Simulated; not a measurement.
**Ca3PbO (model cell, started as antiperovskite): phonon inputs changed**

Aim: a phonon run on Ca3PbO (model cell, started as antiperovskite) at the usual settings, then tests of other inputs against it.

Calculated with an electronic-structure code; DFT LDA, scalar-relativistic, plane waves, PAW; PAW set soft_1.

**1. The starting structure**

Symmetry: Pm-3m, No. 221, cubic system. The conventional cell has a = 4.728 Å, b = 4.728 Å, c = 4.728 Å, α = 90.00°, β = 90.00°, γ = 90.00°. Pb has 12 Ca at 3.34 Å nearest. Nearest to O lie 6 Ca at 2.36 Å. Nearest to Ca lie 2 O at 2.36 Å. Farther neighbours and most contacts between anions are not listed.

**2. Modes at Γ**

The cell comes from relaxations at this level that are not shown. The zone centre comes first: it holds the modes that light can see, as far as symmetry allows. No field response is asked, since the mesh shows no gap.

The input, input.yaml:

```yaml
crystal:
  lattice:
    - [4.7275928718, 0.0, 0.0]
    - [0.0, 4.7275928718, 0.0]
    - [0.0, 0.0, 4.7275928718]
  atoms:
    - { symbol: Pb, position: [0.0, 0.0, 0.0] }
    - { symbol: O, position: [0.5, 0.5, 0.5] }
    - { symbol: Ca, position: [0.5, 0.5, 0.0] }
    - { symbol: Ca, position: [0.5, 0.0, 0.5] }
    - { symbol: Ca, position: [0.0, 0.5, 0.5] }
kpoints:
  mp_grid: { grid: [8, 8, 8] }
hamiltonian:
  xc: lda
  pseudopotentials: { kind: paw, paw: { folder: soft_1 }, xc_functional: pbe }
scf:
  occupations: { method: methfessel_paxton, width: 0.2 }
output:
  eigenvalues: true
phonons:
  method: dfpt
```

Run with:

```
$ dft run input.yaml --threads 4 --pin off --max-ram 16384MiB --backend cpu --events-out ev --progress --plain --runs-dir out
```

Numbers of over 12 decimals in the logs are rounded to 6 here.

Log:

```text
zone centre: on kpoints.mp_grid the ground state, and the responses unless they are solved on pairs of k-points, stand on 125 of the mesh's 512 k-points, reduced under 8 symmetry operations, with k and −k counted as one. Each operation leaves every solved displacement unchanged or reverses it
Engine: dft, aarch64-unknown-linux-gnu
Pseudopotentials: kind: paw
Pseudopotential: Pb, paw, valence charge 14, recommended cutoff 420 eV (normal), soft_1/Pb.paw
Pseudopotential: O, paw, valence charge 6, recommended cutoff 420 eV (normal), soft_1/O.paw
Pseudopotential: Ca, paw, valence charge 10, recommended cutoff 420 eV (normal), soft_1/Ca.paw
Functional definition: SPW92
  exchange = slater_x
  correlation = pw_c
Crystal: 5 atoms, lattice volume = 105.662 Å³
Basis set: ecut = 420 eV, 2103 PW (Γ), exchange–correlation on 64×64×64 points (8 copies of the dense FFT grid, shifted against one another)
Bands: 30, of which v1, the nominal top of the filled ones, is band 25 counted from 1 (24 counted from 0)
Symmetry: 48 space group operations
k-points: 125 of 512 (irreducible under 8 space group operations)
Non-local potential: Pb, projectors of the file, l = 0: 2, l = 1: 2, l = 2: 2, l = 3: 1
Non-local potential: O, projectors of the file, l = 0: 2, l = 1: 2, l = 2: 1
Non-local potential: Ca, projectors of the file, l = 0: 3, l = 1: 2, l = 2: 2
PAW form: soft (Blöchl's): semilocal exchange-correlation on the pseudo side does not see the compensation charge
PAW frozen core: Pb, regenerated for the run's functional, and the local potential with it (the file was generated under x = pbe(κ = 0.804, μ = 0.219515), c = pbe(β = 0.066725))
PAW frozen core: O, regenerated for the run's functional, and the local potential with it (the file was generated under x = pbe(κ = 0.804, μ = 0.219515), c = pbe(β = 0.066725))
PAW frozen core: Ca, regenerated for the run's functional, and the local potential with it (the file was generated under x = pbe(κ = 0.804, μ = 0.219515), c = pbe(β = 0.066725))
PAW one-centre angular grid: Pb, 590 points (default); XC on 64 Gauss nodes
PAW one-centre angular grid: O, 110 points (default); XC on 64 Gauss nodes
PAW one-centre angular grid: Ca, 110 points (default); XC on 64 Gauss nodes
Initial density: superposition of atomic densities (chi_scale 0.1, normalization cell, long waves kept (reshape's long-wave potential 0.00 eV rms))
Initial wavefunctions: pseudopotential atomic-orbital guess
Functional: x = slater, c = lda
SCF iter   1: F=—  HF=-17486.717088 eV  |F-HF|=—  |Δ(HF+E_count)|=         —  Δρ=1.09e-1  dr2=1.44e1  ethr=3.10e-3  ⟨swp⟩=9.2  Hψ=42026  notcnv=0
automatic band count: the SCF goes on with 35 bands, as 30 were too few: they end inside the smearing window of the response
preconditioner: auto → Kerker (q_TF=auto, 2.408 Å⁻¹)  [metal: Δε(μ)=0.089 eV  Ē_g=16.550 eV  σ=0.200 eV  W_gap=0.34  n_scr=26 (ndim 8)  ℏωp=23.9 eV  f_vac=0.000  D(μ)=0.38/eV (n_scr^D=0)]
SCF iter   2: F=—  HF=-17483.645711 eV  |F-HF|=—  |Δ(HF+E_count)|=    3.07e0  S|Δr|=    0.00e0  Δρ=4.09e-2  dr2=1.58e0  ethr=3.10e-3  ⟨swp⟩=3.4  Hψ=10440  notcnv=0  defer=486
preconditioner: auto → Resta (q_TF=auto, 2.408 Å⁻¹)  ε∞=2.9  [insulator: Δε(μ)=0.228 eV  Ē_g=17.356 eV  σ=0.200 eV  W_gap=0.67  n_scr=26 (ndim 8)  ℏωp=24.0 eV  f_vac=0.000  D(μ)=0.28/eV (n_scr^D=0)  ε∞_Penn≈2.9]
SCF iter   3: F=—  HF=-17483.331350 eV  |F-HF|=—  |Δ(HF+E_count)|=   3.14e-1  S|Δr|=    0.00e0  Δρ=1.25e-2  dr2=1.58e-1  ethr=3.10e-3  ⟨swp⟩=2.2  Hψ=7809  notcnv=0  defer=494
SCF iter   4: F=—  HF=-17483.334487 eV  |F-HF|=—  |Δ(HF+E_count)|=   3.14e-3  S|Δr|=    0.00e0  Δρ=5.73e-3  dr2=2.50e-2  ethr=3.17e-4  ⟨swp⟩=2.1  Hψ=5449  notcnv=0  defer=494
SCF iter   5: F=—  HF=-17483.338056 eV  |F-HF|=—  |Δ(HF+E_count)|=   3.57e-3  S|Δr|=    0.00e0  Δρ=7.51e-4  dr2=5.69e-4  ethr=5.00e-5  ⟨swp⟩=2.0  Hψ=5490  notcnv=0  defer=494
SCF iter   6: F=—  HF=-17483.338055 eV  |F-HF|=—  |Δ(HF+E_count)|=   3.89e-7  S|Δr|=    0.00e0  Δρ=1.00e-4  dr2=8.38e-6  ethr=1.14e-6  ⟨swp⟩=2.4  Hψ=5527  notcnv=0  defer=494
SCF iter   7: F=—  HF=-17483.338056 eV  |F-HF|=—  |Δ(HF+E_count)|=   2.96e-7  S|Δr|=    0.00e0  Δρ=1.49e-5  dr2=3.46e-7  ethr=1.68e-8  ⟨swp⟩=2.3  Hψ=6303  notcnv=0  defer=494
SCF iter   8: F=—  HF=-17483.338057 eV  |F-HF|=—  |Δ(HF+E_count)|=   1.41e-6  S|Δr|=    0.00e0  Δρ=3.39e-6  dr2=1.58e-8  ethr=6.92e-10  ⟨swp⟩=2.0  Hψ=5566  notcnv=0  defer=494
SCF iter   9: F=—  HF=-17483.338057 eV  |F-HF|=—  |Δ(HF+E_count)|=   4.70e-9  S|Δr|=    0.00e0  Δρ=8.56e-7  dr2=1.05e-9  ethr=3.15e-11  ⟨swp⟩=2.0  Hψ=6608  notcnv=0  defer=494
SCF iter  10: F=—  HF=-17483.338057 eV  |F-HF|=—  |Δ(HF+E_count)|=  2.87e-10  S|Δr|=    0.00e0  Δρ=1.93e-7  dr2=2.74e-11  ethr=2.10e-12  ⟨swp⟩=2.0  Hψ=5497  notcnv=0  defer=494
SCF iter  11: F=-17483.338057 eV  HF=-17483.338057 eV  |F-HF|=0.00e0  |Δ(HF+E_count)|=  3.64e-12  S|Δr|=    0.00e0  Δρ=2.00e-8  dr2=3.01e-13  ethr=1.00e-12  ⟨swp⟩=12.8  Hψ=25094  notcnv=0
SCF 1 converged in 11 iterations: F = -17483.338057 eV  dr2 = 3.01e-13
  greatest PAW one-centre occupation: 0.996 electrons in one spin orbital (limit 2), on the Ca atom at site 3 (counted from 0), in its partial waves of l = 0
DFPT response loops at Γ: preconditioner auto → Kerker (q_TF=auto, 2.408 Å⁻¹) (partly filled bands, converged f_vac=0.000); β = 1.00, the filter's whole step (`scf.mixing.beta` (0.50) is not read by the response loops under this deck's `scf.mixing.preconditioner`; to damp them name `kerker` or `kerker_dos`, under which they read `scf.mixing.beta`, and type it under 1.00, their step now; both keys bind the ground state too); Broyden in place of MSR1
SCF converged after 11 iterations
Stability not checked: this state was not tested for a lower state beside it, because cold or Methfessel-Paxton smearing, or corrected tetrahedra, fill the levels in a way that the test cannot read (fill_not_monotonic; see scf.lower_state_search)
Free energy (F): -17483.338057 eV
Harris-Foulkes:  -17483.338057 eV  (|F-HF|=0.00e0)
Internal energy: -17483.338815 eV  (E = F + TS)
E sigma→0 (E₀):  -17483.338247 eV
Entropy (-TS):   0.000758 eV (0.152 meV/atom)
Fermi energy:    10.381218 eV
--- Per-component energies (eV) ---
  E_band       = -380.713869
  E_kinetic    = 1234.056871
  E_local      = -3307.584648  (includes V_loc(G=0)·N_el)
  E_nonlocal   = 644.692336
  E_hartree    = 1150.529436
  E_xc         = -656.282020
  E_vxc        = -707.381033  (∫ρ·V_xc dr)
  E_paw        = -12715.576258  (= ΣΔE_a)
  E_vpaw       = -545.557051  (= ΣTr[D̂ρ^β])
  E_aug_tail   = 0.000765  (compensation charges beyond the density's cutoff)
  E_ewald      = -3834.044094
  E_core_change = 0.868796  (= ΣΔE_core)
  E_smearing   = 0.000758  (= −TS)
  E_closure    = -0.000000  (closes the sum)
  Σ components = -17483.338057   (vs F -17483.338057, Δ=0.00e0)
--- Band table (eV; the first three rows and the last of 125) ---
  k-point 0: bands = [... 21 lower, 6.0589, 10.3197, 10.3197, 10.5695, 10.5695, 10.5695, 10.9667, 10.9667, ... 6 higher]
  k-point 1: bands = [... 21 lower, 6.0404, 9.2934, 10.1847, 10.1847, 10.4400, 10.9954, 11.0104, 11.4547, ... 6 higher]
  k-point 2: bands = [... 21 lower, 5.9963, 8.1275, 9.7811, 9.7811, 10.7774, 11.1278, 11.4246, 12.1620, ... 6 higher]
  k-point 124: bands = [... 21 lower, 4.7078, 8.7612, 8.7612, 8.7612, 11.4317, 11.4317, 11.4317, 12.9028, ... 6 higher]
--- Phonons (Γ-DFPT): 4 representative perturbations + reference, on 125 of 512 k-points (Σ response iterations 12) ---
  k mesh reduced under 8 symmetry operations, with k and −k counted as one. Each operation leaves every solved displacement unchanged or reverses it
  ASR residual: 3.400e-5 → 0.000e0 eV/Å²; symmetrization residual: 8.547e-6 eV/Å²
  ASR residual per site (eV/Å²): 3.40e-5 3.29e-5 1.14e-5 1.14e-5 1.14e-5
  Γ frequencies (cm⁻¹): 0.00 0.00 0.00 107.30 107.30 107.30 154.38 154.38 154.38 255.07 255.07 255.07 303.52 303.52 303.52
  non-analytic LO–TO correction: not included (Born effective charges unavailable; polar crystals: no LO–TO splitting at Γ)
```

The job ended after 51 s (4 threads of Arm Neoverse V2, shared host; peak memory 1.5 GiB; 3.1 min of CPU time).

Numbers from this step:

| Property | Result |
| --- | --- |
| volume per atom | 21.13 Å³ |
| gap on the k-mesh | 0 eV |
| sum-rule residual before enforcement | 3.40e-5 eV/Å² |
| point group | m-3m |
| highest optical mode at the zone centre (no LO-TO term) | 303.5 cm⁻¹ |
| lowest optical zone-centre mode | 107.3 cm⁻¹ |

Patterns of degenerate modes are one choice out of their space. The modes at Γ (shares of kinetic energy by element, %):

```csv
mode,frequency (cm⁻¹),symmetry,Pb %,O %,Ca %
1,0.0,acoustic,60,5,35
2,0.0,acoustic,60,5,35
3,0.0,acoustic,60,5,35
4,107.3,T1u,39,5,56
5,107.3,T1u,39,5,56
6,107.3,T1u,39,5,56
7,154.4,T2u,0,0,100
8,154.4,T2u,0,0,100
9,154.4,T2u,0,0,100
10,255.1,T1u,0,1,99
11,255.1,T1u,0,1,99
12,255.1,T1u,0,1,99
13,303.5,T1u,0,90,10
14,303.5,T1u,0,90,10
15,303.5,T1u,0,90,10
```

Displacements in mode 5 (107.3 cm⁻¹), the largest set to 1:
```
Pb1  0.00  0.59  0.35
O2   0.00 -0.74 -0.44
Ca3  0.00 -0.89 -0.59
Ca4  0.00 -1.00 -0.53
Ca5  0.00 -0.89 -0.53
```

Displacements in mode 9 (154.4 cm⁻¹), the largest set to 1:
```
Pb1  0.00  0.00  0.00
O2   0.00  0.00  0.00
Ca3  0.05  0.50  0.00
Ca4 -0.05  0.00  1.00
Ca5  0.00 -0.50 -1.00
```

Before it was imposed, the acoustic sum rule was missed by 3.4e-5 eV/Å². Small misses are needed for a sound result but don't prove that mesh and cutoff are converged. The lowest optical mode is real, 107 cm⁻¹.

**3. The dispersion**

Stability and thermal properties need the whole zone. Linear response on a 2×2×2 q mesh gives force constants as far as a supercell of that size would.

input.yaml: that of step 2 with these lines changed.

```diff
@@ -22 +22,8 @@
   method: dfpt
+  qmesh: [2, 2, 2]
+  temperatures: { t_max: 1000, t_step: 50 }
+  qpath:
+    path:
+      - [[0.0, 0.0, 0.0], [0.0, 0.5, 0.0], [0.5, 0.5, 0.0], [0.0, 0.0, 0.0], [0.5, 0.5, 0.5], [0.0, 0.5, 0.0]]
+      - [[0.5, 0.5, 0.5], [0.5, 0.5, 0.0]]
+    npoints: 10
```

Log:

```text
[...]
Crystal: 5 atoms, lattice volume = 105.662 Å³
Basis set: ecut = 420 eV, 2103 PW (Γ), exchange–correlation on 64×64×64 points (8 copies of the dense FFT grid, shifted against one another)
Bands: 30, of which v1, the nominal top of the filled ones, is band 25 counted from 1 (24 counted from 0)
Symmetry: 48 space group operations
k-points: 35 of 512
[...]
SCF iter   1: F=—  HF=-17486.716961 eV  |F-HF|=—  |Δ(HF+E_count)|=         —  Δρ=1.09e-1  dr2=1.44e1  ethr=3.10e-3  ⟨swp⟩=9.3  Hψ=11863  notcnv=0
[...]
SCF iter  11: F=-17483.338057 eV  HF=-17483.338057 eV  |F-HF|=0.00e0  |Δ(HF+E_count)|=    0.00e0  S|Δr|=    0.00e0  Δρ=2.00e-8  dr2=2.88e-13  ethr=1.00e-12  ⟨swp⟩=12.7  Hψ=6877  notcnv=0
SCF 1 converged in 11 iterations: F = -17483.338057 eV  dr2 = 2.88e-13
[...]
iter 1 solved again at ethr=4.61e-7 eV; its pass at ethr=3.10e-3 eV (dr2=2.31e-4 eV) is discarded
SCF iter   1: F=—  HF=-17483.338058 eV  |F-HF|=—  |Δ(HF+E_count)|=         —  Δρ=9.65e-7  dr2=6.28e-10  ethr=4.61e-7  ⟨swp⟩=3.2  Hψ=7740  notcnv=0
eigensolver tolerance schedule: the retry pair's looser diagonalisation over-reported the residual by 367001.54 of it (diagonalisation noise at an unbounded share of the residual, at the tolerance the schedule requests for it); recorded, not acted on — ethr = c·dr2/N_el stays at c = 1.0e-1
[...]
SCF iter   2: F=—  HF=-17483.338057 eV  |F-HF|=—  |Δ(HF+E_count)|=   5.61e-7  S|Δr|=    0.00e0  Δρ=6.09e-7  dr2=2.38e-10  ethr=1.26e-12  ⟨swp⟩=4.0  Hψ=3183  notcnv=0
[...]
SCF iter   5: F=-17483.338057 eV  HF=-17483.338057 eV  |F-HF|=3.64e-12  |Δ(HF+E_count)|=  3.64e-12  S|Δr|=    0.00e0  Δρ=1.06e-7  dr2=7.27e-12  ethr=1.00e-12  ⟨swp⟩=2.2  Hψ=2164  notcnv=0
SCF 2 converged in 5 iterations: F = -17483.338057 eV  dr2 = 7.27e-12
phonons: the bands overlap, so this run is a metal and interpolates without the dipole-dipole term. If the crystal is really an insulator or semiconductor, its LO-TO splitting is missing
NSCF: frozen V_eff on 35 k-points
[...]
DFPT response loops at q = (0, 0, 0) (fractional): preconditioner auto → Kerker (q_TF=auto, 2.408 Å⁻¹) (partly filled bands, converged f_vac=0.000); β = 1.00, the filter's whole step (`scf.mixing.beta` (0.50) is not read by the response loops under this deck's `scf.mixing.preconditioner`; to damp them name `kerker` or `kerker_dos`, under which they read `scf.mixing.beta`, and type it under 1.00, their step now; both keys bind the ground state too); Broyden in place of MSR1
[...]
SCF converged after 11 iterations
[...]
Free energy (F): -17483.338057 eV
[...]
Internal energy: -17483.338815 eV  (E = F + TS)
E sigma→0 (E₀):  -17483.338247 eV
Entropy (-TS):   0.000758 eV (0.152 meV/atom)
Fermi energy:    10.381218 eV
[...]
--- Band table (eV; the first three rows and the last of 35) ---
  k-point 0: bands = [... 21 lower, 6.0589, 10.3197, 10.3197, 10.5695, 10.5695, 10.5695, 10.9667, 10.9667, ... 6 higher]
  k-point 1: bands = [... 21 lower, 6.0404, 9.2934, 10.1847, 10.1847, 10.4400, 10.9954, 11.0104, 11.4547, ... 6 higher]
  k-point 2: bands = [... 21 lower, 5.9963, 8.1275, 9.7811, 9.7811, 10.7774, 11.1278, 11.4246, 12.1620, ... 6 higher]
  k-point 34: bands = [... 21 lower, 4.7078, 8.7612, 8.7612, 8.7612, 11.4317, 11.4317, 11.4317, 12.9028, ... 6 higher]
--- Phonons (Γ-DFPT): 4 representative perturbations + reference (Σ response iterations 12) ---
  ASR residual: 3.181e-5 → 0.000e0 eV/Å²; symmetrization residual: 9.153e-6 eV/Å²
  ASR residual per site (eV/Å²): 2.95e-5 3.18e-5 7.90e-6 7.90e-6 7.90e-6
[...]
--- Phonons (arbitrary-q DFPT): 4 irreducible q on the 2×2×2 mesh ---
  q = [0.0000, 0.0000, 0.0000] (star 1, of the zone-centre solve; hermiticity 2.61e-6, symmetrization 4.35e-12): -0.00 -0.00 -0.00 107.30 107.30 107.30 154.38 154.38 154.38 255.07 255.07 255.07 303.52 303.52 303.52
  q = [0.0000, 0.0000, -0.5000] (star 3, 9 solved perturbations in 975 linear systems a pass and spin channel, the states on 125 of 512 k-point pairs; hermiticity 1.92e-6, symmetrization 8.08e-8): 68.48 68.48 84.41 117.51 117.51 153.72 172.14 172.14 188.64 235.18 235.18 244.37 306.49 306.49 396.45
[...]
sum rule: each row above includes the acoustic sum rule's correction from the zone centre's row sums; it moved no ω² by more than (0.74 cm⁻¹)²
  mesh force constants: q→R imaginary residual 5.04e-18; ASR residual 3.181e-5 → 0.000e0 eV/Å²; symmetrization residual 4.441e-15 eV/Å²
  interpolated dispersion: 62 rows × 15 modes
  density of states and harmonic sums: on the 14×14×14 q-mesh, interpolated from the force constants of a 2×2×2 supercell (no non-analytic term)
  largest difference from the sums on the solved wave vectors: F 8.77e-2 eV, S 1.20e-4 and C_V 3.22e-5 eV/K
  zero-point energy: 0.176510 eV/cell   skipped modes (ω ≤ 0): 3   left out of the sums: 7.29e-5 of the cell's modes: C_V's classical limit lies that fraction below 3 k_B per atom; for a crystal, a wire or a layer, F and S can be off by more, and a phonons.interpolated_qmesh denser along its periods is the remedy for the sampling
```

Run time: 3.4 min. Hardware: 4 threads; peak memory 1.3 GiB; 13 min of CPU time.

This step gave:

- sum-rule residual before enforcement: 3.18e-5 eV/Å²
- lowest frequency on the path: 0 cm⁻¹
- highest frequency on the path or at a solved wavevector: 396.5 cm⁻¹
- mean frequency: 189.8 cm⁻¹
- Debye temperature (second moment): 395 K
- logarithmic mean frequency: 163.6 cm⁻¹
- lowest mode on the q mesh (acoustic modes at Γ apart): 68.48 cm⁻¹
- zero-point energy per atom: 35.3 meV
- heat capacity at 300 K: 22.96 J/(mol atoms K)
- vibrational entropy at 300 K: 32.02 J/(mol atoms K)

Frequencies (cm⁻¹) solved at each irreducible wavevector; negative means imaginary. Frequencies by wavevector, by row:

```csv
q in reciprocal lattice units,star,mode 1,mode 2,mode 3,mode 4,mode 13,mode 14,mode 15
0 0 0,1,0,0,0,107.3,303.5,303.5,303.5
0 0 -0.5,3,68.5,68.5,84.4,117.5,306.5,306.5,396.4
0 -0.5 -0.5,3,73.4,75.8,75.8,83.3,306,349.2,349.2
-0.5 -0.5 -0.5,1,76.8,76.8,76.8,77.4,355.7,355.7,355.7
```

Symmetry leaves 4 wavevectors to solve. The lowest mode among them, the acoustic zeros apart, lies at q = (0, 0, -0.5) and is real, 68.5 cm⁻¹.

**4. Test: finite displacements in the unit cell alone**

The change under test: finite displacements in the unit cell alone. Against the base run the input also has a cap on SCF iterations.

This step: DFT LDA, scalar-relativistic, plane waves, PAW.

input.yaml, the sections that differ from step 3:

```yaml
scf:
  occupations: { method: methfessel_paxton, width: 0.2 }
  max_iter: 60
phonons:
  method: fd
# crystal, kpoints, hamiltonian, output: as in step 3
```

Log:

```text
Error: invalid value for `phonons.supercell`: required by the finite-displacement method on a deck with neither qmesh nor qpoints — the diagonal repeat sets the real-space truncation of the force constants; set supercell: [n1, n2, n3], or qmesh: [n1, n2, n3] to solve the wavevectors of that mesh each in its own smallest supercell, or method: dfpt for the supercell-free response
```

Wall time 0.03 s (4 threads); peak memory 0.032 GiB.

The program refused the input before any cycle.

The program's message: “Error: invalid value for `phonons.supercell`: required by the finite-displacement method on a deck with neither qmesh nor qpoints — the diagonal repeat sets the real-space truncation of the force cons …”

The fault put into the input: finite displacements without a supercell.

[end of part 1 of 2]

[Logs are printed without paths, hosts, clocks, repeated set-up lines and the standing remarks that a program may print on its own settings, such as how far it seeks lower states.]

[Hosts, paths, dates, database ids (printed as entryN), source tags and the programs' standing remarks are cut or masked in the printed files.]
